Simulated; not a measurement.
# Hybrid functionals on random alloy of the monoclinic HfO2 with Si on Hf sites line, x = 0.1875 (96 atoms), part 2 of 3

Aim: see how levels and forces of random alloy of the monoclinic HfO2 with Si on Hf sites line, x = 0.1875 (96 atoms) change from semilocal to hybrid functionals, and at what cost.

Kohn-Sham DFT, PBE, PAW (set soft_2), plane waves.

The cell: 26 Hf, 6 Si and 64 O. The host structure and its lattice constant were typed by rule, without a check against the phase diagram. The Brillouin zone is sampled at Γ only, in a cell whose shortest periodic width is 10 Å. The levels lack spin–orbit coupling.

So far. Step 2 (Plane-wave single point): The r.m.s. force component of 0.91 eV/Å and the pressure of 3.1 GPa set the scale for the differences below.

### Step 3. Functional HSE06

HSE06 mixes in a quarter of exact exchange at short range, which counters self-interaction, at a higher cost.

This step: Kohn-Sham DFT, HSE06, PAW (set soft_2), plane waves.

input.yaml

```yaml
crystal:
  lattice:
    - [10.14472, 0.0, 0.0]
    - [0.0, 10.2434, 0.0]
    - [-1.75107, 0.0, 10.35294]
  atoms:
    [... the 96 atom lines of step 2 ...]
kpoints:
  mp_grid: { grid: [1, 1, 1] }
hamiltonian:
  xc: hse06
scf:
  occupations: { method: gaussian, width: 0.025 }
output:
  forces: true
  stress: true
  populations: true
  dos:
    method: { smearing: { sigma: 0.08 } }
    de: 0.1
    projected: { site_lists: { Hf: [Hf], O: [O], Si: [Si] } }
  eigenvalues: true
```

Run with:

```console
> dft run input.yaml --threads 4 --pin off --max-ram 8192MiB --backend cpu --events-out ev --progress --plain --runs-dir out
```

Numbers of over 12 decimals in the logs are rounded to 6 here.

The log of the run:

```text
Warning: output.stress: scf.convergence.dr2_threshold = 1e-7 eV (the SCF's general default) is looser than the 1.6e-9 eV advised for a printed stress (1e-10 eV for each atom of the cell: 96, of which 16 are counted). What an SCF threshold leaves in a stress goes as its square root, and in the free energy as the threshold itself, and one threshold admits the most on a small cell: [...]
Warning: output.stress: scf.exx.energy_threshold = 1e-6 eV is looser than the 1.6e-7 eV advised for a stress under a hybrid functional (1e-8 eV for each atom of the cell: 96, of which 16 are counted). Every SCF of the exchange loop can meet its threshold on dr2 while the loop round them stops early: [...]
exact exchange: scf.exx.singularity resolves to wigner_seitz, which cuts the screened interaction at the faces of the exchange supercell's Wigner-Seitz cell, so that each pair interacts once, at the shortest of its separations (the periodic images that this leaves out come, [...]
[...]
Crystal: 96 atoms, lattice volume = 1075.841 Å³
Basis set: ecut = 420 eV, 21015 PW (Γ), exchange–correlation on 144×144×144 points (8 copies of the dense FFT grid, shifted against one another)
Bands: 651, of which v1, the nominal top of the filled ones, is band 542 counted from 1 (541 counted from 0)
Symmetry: 1 space group operations
[...]
k-points: 1
[...]
SCF iter   1: F=—  HF=-449019.778400 eV  |F-HF|=—  |Δ(HF+E_count)|=         —  Δρ=4.79e-3  dr2=3.10e-1  ethr=1.77e-3  ⟨swp⟩=6.0  Hψ=2634  notcnv=0
[...]
SCF iter   5: F=—  HF=-449019.746614 eV  |F-HF|=—  |Δ(HF+E_count)|=   3.88e-4  Δρ=2.62e-4  dr2=4.33e-4  ethr=5.13e-7  ⟨swp⟩=15.0  Hψ=1419  notcnv=0  defer=2
SCF iter   6: F=-449019.746823 eV  HF=-449019.746809 eV  |F-HF|=1.38e-5  |Δ(HF+E_count)|=   1.95e-4  Δρ=1.03e-4  dr2=6.69e-5  ethr=4.00e-8  ⟨swp⟩=4.0  Hψ=1613  notcnv=0  defer=3
SCF 1 stopped early in 6 iterations: F = -449019.746823 eV  dr2 = 6.69e-5
[...]
Exchange kernel: α = 0.2500, screened, ω = 0.2079 Å⁻¹, Wigner–Seitz truncation, v(0) = 918.5566 eV·Å³, q-mesh 1×1×1, nearest image of the exchange supercell L = 10.14 Å, pair-density grid 48×50×50, without the augmentation charges, whose exchange is taken in its separable form (sized by the pseudopotential files, [...]
Frozen-core exchange: fock
SCF iter   1: F=—  HF=-449023.388043 eV  |F-HF|=—  |Δ(HF+E_count)|=         —  Δρ=1.11e-2  dr2=1.49e0  ethr=6.17e-8  ⟨swp⟩=9.0  Hψ=3972  notcnv=0
[...]
SCF iter   7: F=—  HF=-449022.323388 eV  |F-HF|=—  |Δ(HF+E_count)|=   6.74e-3  Δρ=2.56e-4  dr2=7.45e-4  ethr=1.97e-8  ⟨swp⟩=5.0  Hψ=2341  notcnv=0
SCF iter   8: F=-449022.323123 eV  HF=-449022.323164 eV  |F-HF|=4.10e-5  |Δ(HF+E_count)|=   2.24e-4  Δρ=6.03e-5  dr2=5.04e-5  ethr=1.97e-8  ⟨swp⟩=4.0  Hψ=1636  notcnv=0
SCF 2 stopped early in 8 iterations: F = -449022.323123 eV  dr2 = 5.04e-5
  Residual-converged pass: ⟨swp⟩=4.0  Hψ=2007  notcnv=0  max |occ|·‖R‖ = 5.5e-6 eV (tolerance 6.7e-6 eV)  dr2=5.14e-5  dr2_onsite=3.21e-6  max |Δocc| = 0.0e0
[...]
hybrid outer 1: dexx = +5.719e-1 eV, tail = 1.31e-2 eV
[...]
Frozen-core exchange: fock
SCF iter   1: F=—  HF=-449022.298291 eV  |F-HF|=—  |Δ(HF+E_count)|=         —  Δρ=1.17e-4  dr2=8.58e-5  ethr=6.05e-6  ⟨swp⟩=5.0  Hψ=1333  notcnv=0
[...]
SCF iter   8: F=—  HF=-449022.298414 eV  |F-HF|=—  |Δ(HF+E_count)|=   1.40e-7  Δρ=1.21e-6  dr2=2.12e-8  ethr=9.55e-12 (applied; sched 1.00e-12)  ⟨swp⟩=3.0  Hψ=1383  notcnv=0
SCF iter   9: F=-449022.298414 eV  HF=-449022.298414 eV  |F-HF|=7.57e-10  |Δ(HF+E_count)|=   5.24e-9  Δρ=3.96e-7  dr2=1.03e-9  ethr=7.43e-12 (applied; sched 1.00e-12)  ⟨swp⟩=7.0  Hψ=1208  notcnv=0
SCF 3 converged in 9 iterations: F = -449022.298414 eV  dr2 = 1.03e-9
[...]
hybrid outer 2: dexx = +5.833e-5 eV, tail = 1.60e-6 eV, Δε = 9.51e-3 eV (about 2.56e-4 eV left of the loop's levels), ΔF = 9.14e-3 eV/Å (tail 1.66e-3)
[...]
Frozen-core exchange: fock
SCF iter   1: F=—  HF=-449022.298408 eV  |F-HF|=—  |Δ(HF+E_count)|=         —  Δρ=3.49e-6  dr2=1.04e-7  ethr=7.39e-10  ⟨swp⟩=20.0  Hψ=1940  notcnv=0
[...]
SCF iter   2: F=-449022.298408 eV  HF=-449022.298408 eV  |F-HF|=3.78e-9  |Δ(HF+E_count)|=   2.67e-8  Δρ=1.18e-6  dr2=9.60e-9  ethr=1.97e-11 (applied; sched 8.54e-12)  ⟨swp⟩=4.0  Hψ=1733  notcnv=0
SCF 4 converged in 2 iterations: F = -449022.298408 eV  dr2 = 9.60e-9
[...]
hybrid SCF converged: 3 outer / 19 inner (+6 warm-up), last move |dexx| = 3.31e-8 eV, tail = 2.40e-8 eV
Stability not checked: this state was not tested for a lower state beside it, because the functional holds exact exchange (a hybrid, or Hartree-Fock), whose exchange loop this test does not read (fock_operator; see scf.lower_state_search)
Free energy (F): -449022.298408 eV
Frozen-core exchange: fock
[...]
Internal energy: -449022.298408 eV  (E = F + TS)
E sigma→0 (E₀):  -449022.298408 eV
Fermi energy:    13.670771 eV
[...]
Σ components = -449022.298408   (vs F -449022.298408, Δ=0.00e0)
--- Forces (eV/Å), atoms counted from 1 ---
  atom   1  Hf    -0.44974340     0.37782200     0.78998997
  atom   2  Hf     0.78704696    -0.30089767     1.04159738
  atom   3  Si     2.26970735    -0.95069418     1.28668967
  atom   4  Hf     1.04854532    -0.69411207     1.20391784
[...]
atom  96  O      0.07104632     0.09179324    -0.14038184
  max |Σ_I F_I| component: 8.35e-5 eV/Å
--- Stress (GPa, compression-positive) ---
       -3.742937      -0.394189       0.819121
       -0.394190      -4.156326       0.170926
        0.819121       0.170925      -2.379269
  P = ⅓ Tr σ = -3.4262 GPa (-34.262 kbar)
--- Band table (eV) ---
[...]
--- Löwdin populations: 96 sites ---
  site symbol       q [e]
     0     Hf     24.4613
     1     Hf     24.4510
     2     Si      2.4991
[...]
95      O      6.7382
  spilling = 0.003414 (of n_electrons = 1084.000000)
```

The job ended after 14 min (4 threads of Arm Neoverse V1, shared host; peak memory 5 GiB).

The program notes that the exchange threshold is loose for the stress and the SCF threshold is loose for the stress.

Forces differ from the reference by 117 meV/Å r.m.s., 13 % of their size; the pressure by -6.6 GPa and the gap by +1.5 eV. It took 14 min and 25 cycles; the reference's time can't be set against it, since the two runs asked for unlike analyses.

Read from the output:

| Property | Result |
| --- | --- |
| free energy | -449022.2984 eV |
| free energy per atom | -4677.3156 eV/atom |
| SCF cycles | 25 |
| pressure | -3.426 GPa |
| r.m.s. force component | 0.9859 eV/Å |
| longest force | 4.257 eV/Å |
| Fermi energy | 13.67 eV |
| gap (highest filled to lowest empty level) | 3.37 eV |
| spilling of the projection | 0.003414 |

Length of the force by element:

| element | coordination | atoms | mean length of the force (eV/Å) | spread | least | most |
| --- | --- | --- | --- | --- | --- | --- |
| Hf | all | 26 | 1.06 | 0.349 | 0.370 | 1.74 |
| O | all | 64 | 1.48 | 1.05 | 0.162 | 4.26 |
| Si | all | 6 | 2.42 | 0.276 | 1.92 | 2.78 |

Löwdin charges by element (they lack the spilled electrons, 0.039 e an atom on average):

| element | coordination | atoms | mean charge (e) | spread | least | most |
| --- | --- | --- | --- | --- | --- | --- |
| Hf | all | 26 | 1.55 | 0.0121 | 1.53 | 1.58 |
| O | all | 64 | -0.713 | 0.0193 | -0.747 | -0.675 |
| Si | all | 6 | 1.50 | 0.0072 | 1.49 | 1.51 |

States in the cell by windows of 1 eV, zero at the Fermi level; the larger projections on atomic orbitals stand beside the total:

| from (eV) | to (eV) | total | O p | Hf d | Hf f |
| --- | --- | --- | --- | --- | --- |
| -18 | -15 | 0.0 | 0.0 | 0.0 | 0.0 |
| -15 | -14 | 364.0 | 1.0 | 0.2 | 361.9 |
| -14 | -10 | 0.0 | 0.0 | 0.0 | 0.0 |
| -10 | -9 | 8.3 | 4.5 | 0.6 | 0.0 |
| -9 | -8 | 3.6 | 2.0 | 0.3 | 0.0 |
| -8 | -7 | 27.1 | 18.9 | 4.7 | 0.0 |
| -7 | -6 | 63.4 | 46.1 | 12.1 | 0.1 |
| -6 | -5 | 61.3 | 47.9 | 8.6 | 0.2 |
| -5 | -4 | 66.4 | 55.7 | 6.6 | 0.2 |
| -4 | -3 | 75.8 | 67.1 | 5.4 | 0.2 |
| -3 | -2 | 74.6 | 69.8 | 2.6 | 0.2 |
| -2 | -1 | 3.5 | 3.4 | 0.0 | 0.0 |
| -1 | 1 | 0.0 | 0.0 | 0.0 | 0.0 |
| 1 | 2 | 2.0 | 0.6 | 0.2 | 0.0 |
| 2 | 3 | 8.0 | 2.6 | 1.1 | 0.0 |
| 3 | 4 | 2.0 | 0.6 | 0.3 | 0.0 |
| 4 | 5 | 18.1 | 1.9 | 14.6 | 0.0 |

The curve was stored every 0.10 eV, coarse against its broadening of 0.08 eV, so these counts are rough.

Between -26 and -18 eV lie 128 more states.

The stored curve holds about 876 of the 1084 electrons; the rest, give or take the few that broadening carries across the Fermi level, lie in deeper levels below its range.

The levels nearest the highest filled one (over half full), pooled over k-points and spins:

| level less the highest filled one (eV) | occupation |
| --- | --- |
| -0.525 | 2 |
| -0.431 | 2 |
| -0.335 | 2 |
| -0.313 | 2 |
| -0.284 | 2 |
| 0 | 2 |
| 3.37 | 0 |
| 3.87 | 0 |
| 4.14 | 0 |
| 4.38 | 0 |
| 4.49 | 0 |
| 4.86 | 0 |

### Step 4. Functional r2SCAN (500 eV)

The meta-GGA r2SCAN uses the kinetic energy density as well as the density and its gradient. Besides, the cutoff goes from 420 to 500 eV.

This step: Kohn-Sham DFT, r2SCAN, PAW (set soft_2), plane waves.

input.yaml: that of step 3 with these lines changed.

```diff
@@ -10,3 +10,3 @@
 hamiltonian:
-  xc: hse06
+  xc: r2scan
 scf:
```

The log of the run:

```text
[...]
Crystal: 96 atoms, lattice volume = 1075.841 Å³
Basis set: ecut = 500 eV, 27351 PW (Γ), exchange–correlation on 300×300×320 points (64 copies of the dense FFT grid, shifted against one another)
Bands: 651, of which v1, the nominal top of the filled ones, is band 542 counted from 1 (541 counted from 0)
Symmetry: 1 space group operations
[...]
k-points: 1
[...]
SCF iter   1: F=—  HF=-449435.293268 eV  |F-HF|=—  |Δ(HF+E_count)|=         —  Δρ=1.16e-2  dr2=1.54e0  dr2_τ=6.01e0  ethr=1.77e-3  ⟨swp⟩=6.0  Hψ=2020  notcnv=0  defer=96
[...]
SCF iter   9: F=—  HF=-449436.885147 eV  |F-HF|=—  |Δ(HF+E_count)|=   3.44e-7  Δρ=6.49e-6  dr2=4.01e-7  dr2_τ=6.37e-8  ethr=2.52e-10  ⟨swp⟩=2.0  Hψ=986  notcnv=0  defer=103
SCF iter  10: F=-449436.885147 eV  HF=-449436.885147 eV  |F-HF|=9.95e-8  |Δ(HF+E_count)|=   2.11e-8  Δρ=3.35e-6  dr2=9.58e-8  dr2_τ=1.81e-8  ethr=9.23e-12  ⟨swp⟩=11.0  Hψ=3258  notcnv=0
SCF 1 converged in 10 iterations: F = -449436.885147 eV  dr2 = 9.58e-8
[...]
SCF converged after 10 iterations
Free energy (F): -449436.885147 eV
[...]
Internal energy: -449436.885147 eV  (E = F + TS)
E sigma→0 (E₀):  -449436.885147 eV
Fermi energy:    13.975722 eV
[...]
Σ components = -449436.885147   (vs F -449436.885147, Δ=0.00e0)
--- Forces (eV/Å), atoms counted from 1 ---
  atom   1  Hf    -0.37573809     0.37934074     0.84483745
  atom   2  Hf     0.72175733    -0.30278022     1.01932589
  atom   3  Si     2.22417973    -0.90947458     1.22442372
  atom   4  Hf     1.09771889    -0.70577462     1.26706208
[...]
atom  96  O      0.00238105     0.08893120    -0.15600344
  max |Σ_I F_I| component: 5.95e-5 eV/Å
--- Stress (GPa, compression-positive) ---
       -3.266341      -0.381870       0.972544
       -0.381870      -3.566881       0.172556
        0.972544       0.172556      -1.648754
  P = ⅓ Tr σ = -2.8273 GPa (-28.273 kbar)
--- Band table (eV) ---
[...]
--- Löwdin populations: 96 sites ---
  site symbol       q [e]
     0     Hf     24.5101
     1     Hf     24.5014
     2     Si      2.5156
[...]
95      O      6.7189
  spilling = 0.003211 (of n_electrons = 1084.000000)
```

Elapsed: 77 s, on 4 threads; peak memory 3.6 GiB; 5 min of CPU time.

Forces differ from the reference by 58 meV/Å r.m.s., 6.4 % of their size; the pressure by -6.0 GPa and the gap by +0.52 eV. It took 77 s and 10 cycles; the reference's time can't be set against it, since the two runs asked for unlike analyses.

### Step 5. Functional LDA

LDA has no gradient correction and tends to overbind.

This step: Kohn-Sham DFT, LDA, PAW (set soft_2), plane waves.

input.yaml: that of step 4 with these lines changed.

```diff
@@ -10,3 +10,3 @@
 hamiltonian:
-  xc: r2scan
+  xc: lda
 scf:
```

The log of the run:

```text
[...]
Crystal: 96 atoms, lattice volume = 1075.841 Å³
Basis set: ecut = 420 eV, 21015 PW (Γ)
Bands: 651, of which v1, the nominal top of the filled ones, is band 542 counted from 1 (541 counted from 0)
Symmetry: 1 space group operations
[...]
k-points: 1
[...]
SCF iter   1: F=—  HF=-441732.270502 eV  |F-HF|=—  |Δ(HF+E_count)|=         —  Δρ=2.06e-2  dr2=4.30e0  ethr=1.77e-3  ⟨swp⟩=6.0  Hψ=2207  notcnv=0  defer=95
[...]
SCF iter   9: F=—  HF=-441731.178613 eV  |F-HF|=—  |Δ(HF+E_count)|=   1.64e-7  Δρ=1.03e-5  dr2=9.96e-7  ethr=2.45e-10  ⟨swp⟩=2.0  Hψ=986  notcnv=0  defer=103
SCF iter  10: F=-441731.178613 eV  HF=-441731.178613 eV  |F-HF|=5.82e-11  |Δ(HF+E_count)|=   1.53e-7  Δρ=2.34e-6  dr2=6.09e-8  ethr=9.23e-12  ⟨swp⟩=10.0  Hψ=3160  notcnv=0
SCF 1 converged in 10 iterations: F = -441731.178613 eV  dr2 = 6.09e-8
[...]
SCF converged after 10 iterations
Free energy (F): -441731.178613 eV
[...]
Internal energy: -441731.178613 eV  (E = F + TS)
E sigma→0 (E₀):  -441731.178613 eV
Fermi energy:    13.681029 eV
[...]
Σ components = -441731.178613   (vs F -441731.178613, Δ=0.00e0)
--- Forces (eV/Å), atoms counted from 1 ---
  atom   1  Hf    -0.31183114     0.43146835     0.76119960
  atom   2  Hf     0.58677238    -0.20046467     0.96986516
  atom   3  Si     2.04807746    -0.88425526     1.16504738
  atom   4  Hf     1.02171645    -0.75397812     1.16417380
[...]
atom  96  O      0.09375412     0.08286757    -0.13897924
  max |Σ_I F_I| component: 8.26e-5 eV/Å
--- Stress (GPa, compression-positive) ---
      -10.487295      -0.351264       0.243503
       -0.351264     -10.786291       0.173768
        0.243503       0.173768      -8.988037
  P = ⅓ Tr σ = -10.0872 GPa (-100.872 kbar)
--- Band table (eV) ---
[...]
--- Löwdin populations: 96 sites ---
  site symbol       q [e]
     0     Hf     24.6641
     1     Hf     24.6569
     2     Si      2.6290
[...]
95      O      6.6431
  spilling = 0.003174 (of n_electrons = 1084.000000)
```

It took 40 s on 4 threads; peak memory 1.9 GiB.

Forces differ from the reference by 113 meV/Å r.m.s., 12 % of their size; the pressure by -13 GPa and the gap by -0.078 eV.

### Step 6. Functional PBEsol

PBEsol restores the gradient expansion of exchange for slowly varying densities and usually gives shorter bonds in solids than PBE.

This step: Kohn-Sham DFT, PBEsol, PAW (set soft_2), plane waves.

input.yaml: that of step 5 with these lines changed.

```diff
@@ -10,3 +10,3 @@
 hamiltonian:
-  xc: lda
+  xc: pbesol
 scf:
```

The log of the run:

```text
[...]
Crystal: 96 atoms, lattice volume = 1075.841 Å³
Basis set: ecut = 420 eV, 21015 PW (Γ), exchange–correlation on 144×144×144 points (8 copies of the dense FFT grid, shifted against one another)
Bands: 651, of which v1, the nominal top of the filled ones, is band 542 counted from 1 (541 counted from 0)
Symmetry: 1 space group operations
[...]
k-points: 1
[...]
SCF iter   1: F=—  HF=-445311.297518 eV  |F-HF|=—  |Δ(HF+E_count)|=         —  Δρ=1.88e-2  dr2=3.23e0  ethr=1.77e-3  ⟨swp⟩=6.0  Hψ=2244  notcnv=0  defer=95
[...]
SCF iter   9: F=—  HF=-445310.479935 eV  |F-HF|=—  |Δ(HF+E_count)|=   4.55e-7  Δρ=1.04e-5  dr2=1.03e-6  ethr=2.39e-10  ⟨swp⟩=2.0  Hψ=986  notcnv=0  defer=103
SCF iter  10: F=-445310.479935 eV  HF=-445310.479935 eV  |F-HF|=3.36e-8  |Δ(HF+E_count)|=   5.06e-8  Δρ=2.54e-6  dr2=8.50e-8  ethr=9.23e-12  ⟨swp⟩=11.0  Hψ=3320  notcnv=0
SCF 1 converged in 10 iterations: F = -445310.479935 eV  dr2 = 8.50e-8
[...]
SCF converged after 10 iterations
Free energy (F): -445310.479935 eV
[...]
Internal energy: -445310.479935 eV  (E = F + TS)
E sigma→0 (E₀):  -445310.479935 eV
Fermi energy:    13.951404 eV
[...]
Σ components = -445310.479935   (vs F -445310.479935, Δ=0.00e0)
--- Forces (eV/Å), atoms counted from 1 ---
  atom   1  Hf    -0.29218044     0.40238039     0.80918918
  atom   2  Hf     0.57488673    -0.25035238     0.95307947
  atom   3  Si     1.98089667    -0.87499844     1.15648430
  atom   4  Hf     1.09282038    -0.72313005     1.22429901
[...]
atom  96  O      0.01972551     0.08132786    -0.13374865
  max |Σ_I F_I| component: 5.18e-5 eV/Å
--- Stress (GPa, compression-positive) ---
       -4.511166      -0.361263       0.616118
       -0.361263      -4.661769       0.166645
        0.616118       0.166645      -3.075539
  P = ⅓ Tr σ = -4.0828 GPa (-40.828 kbar)
--- Band table (eV) ---
[...]
--- Löwdin populations: 96 sites ---
  site symbol       q [e]
     0     Hf     24.6391
     1     Hf     24.6313
     2     Si      2.6176
[...]
95      O      6.6548
  spilling = 0.003191 (of n_electrons = 1084.000000)
```

Elapsed: 45 s, on 4 threads; peak memory 2 GiB; 2.9 min of CPU time.

Forces differ from the reference by 60 meV/Å r.m.s., 6.6 % of their size; the pressure by -7.2 GPa and the gap by -0.023 eV.

### Step 7. Changed: accuracy = "high"

Changed here: accuracy = "high".

This step: Kohn-Sham DFT, PBE, PAW (set soft_2), plane waves.

input.yaml, the sections that differ from step 6:

```yaml
hamiltonian:
  xc: pbe
output:
  forces: true
  stress: true
  populations: intrinsic
  dos:
    method: { smearing: { sigma: 0.1 } }
    de: 0.1
    projected: { site_lists: { Hf: [Hf], O: [O], Si: [Si] } }
  eigenvalues: true
accuracy: high
# crystal, kpoints, scf: as in step 6
```

The log of the run:

```text
[...]
Crystal: 96 atoms, lattice volume = 1075.841 Å³
Basis set: ecut = 420 eV, 21015 PW (Γ), exchange–correlation on 160×160×162 points (8 copies of the dense FFT grid, shifted against one another)
Bands: 651, of which v1, the nominal top of the filled ones, is band 542 counted from 1 (541 counted from 0)
Symmetry: 1 space group operations
[...]
k-points: 1
[...]
SCF iter   1: F=—  HF=-449019.585453 eV  |F-HF|=—  |Δ(HF+E_count)|=         —  Δρ=4.63e-3  dr2=2.83e-1  ethr=1.77e-3  ⟨swp⟩=6.0  Hψ=2007  notcnv=0  defer=95
[...]
SCF iter  12: F=—  HF=-449019.542337 eV  |F-HF|=—  |Δ(HF+E_count)|=   7.57e-9  Δρ=6.65e-7  dr2=4.07e-9  ethr=1.00e-12  ⟨swp⟩=2.0  Hψ=986  notcnv=0
SCF iter  13: F=-449019.542337 eV  HF=-449019.542337 eV  |F-HF|=5.82e-11  |Δ(HF+E_count)|=  4.66e-10  Δρ=1.72e-7  dr2=3.54e-10  ethr=1.00e-12  ⟨swp⟩=3.0  Hψ=2249  notcnv=0
SCF 1 converged in 13 iterations: F = -449019.542337 eV  dr2 = 3.54e-10
[...]
SCF converged after 13 iterations
Free energy (F): -449019.542337 eV
[...]
Internal energy: -449019.542337 eV  (E = F + TS)
E sigma→0 (E₀):  -449019.542337 eV
Fermi energy:    14.107573 eV
[...]
Σ components = -449019.542337   (vs F -449019.542337, Δ=0.00e0)
--- Forces (eV/Å), atoms counted from 1 ---
  atom   1  Hf    -0.30726391     0.35199547     0.87014110
  atom   2  Hf     0.61384919    -0.32059622     0.96159888
  atom   3  Si     2.00117580    -0.86619136     1.15509268
  atom   4  Hf     1.14986863    -0.67845356     1.30302886
[...]
atom  96  O     -0.05691756     0.07673999    -0.13669557
  max |Σ_I F_I| component: 1.04e-5 eV/Å
--- Stress (GPa, compression-positive) ---
        2.706827      -0.373583       1.040527
       -0.373583       2.513028       0.161749
        1.040527       0.161749       4.177420
  P = ⅓ Tr σ = 3.1324 GPa (31.324 kbar)
--- Band table (eV) ---
[...]
--- intrinsic populations: 96 sites ---
  site symbol       q [e]
     0     Hf     24.6092
     1     Hf     24.6018
     2     Si      2.6100
[...]
95      O      6.7209
  spilling = -0.000000 (of n_electrons = 1084.000000)
```

Elapsed: 54 s, on 4 threads; peak memory 2.1 GiB.

Forces differ from the reference by 0.018 meV/Å r.m.s., 0.0019 % of their size.

### Step 8. What each setting buys

Each row is set against the plane-wave reference (Kohn-Sham DFT, PBE, PAW (set soft_2), plane waves; r.m.s. force component 0.910 eV/Å). Energies are set beside the reference only for runs with its functional, potentials and electron count. Times are for 4 threads of Arm Neoverse V1, shared host. The reference's time includes grids, which some other runs skip.

| run | Δ force, r.m.s. (meV/Å) | share of r.m.s. force (%) | Δ energy (meV/atom) | Δ pressure (GPa) | Δ gap (eV) | cycles | time | host memory (GiB) |
| --- | --- | --- | --- | --- | --- | --- | --- | --- |
| reference | - | - | - | - | - | 10 | 43 s | 2.0 |
| functional HSE06 | 117 | 12.8 | - | -6.56 | 1.46 | 25 | 14 min | 5.0 |
| functional r2SCAN (500 eV) | 58.3 | 6.41 | - | -5.96 | 0.518 | 10 | 77 s | 3.6 |
| functional LDA | 113 | 12.5 | - | -13.2 | -0.0778 | 10 | 40 s | 1.9 |
| functional PBEsol | 60.1 | 6.60 | - | -7.22 | -0.0229 | 10 | 45 s | 2.0 |
| accuracy = "high" | 0.018 | 0.0019 | 0 | -1.0e-4 | 0 | 13 | 54 s | 2.1 |

(Continued in part 3 of 3.)

[Logs are printed without paths, hosts, clocks, repeated set-up lines and the standing remarks that a program may print on its own settings, such as how far it seeks lower states.]

[Hosts, paths, dates, database ids (printed as entryN), source tags and the programs' standing remarks are cut or masked in the printed files.]
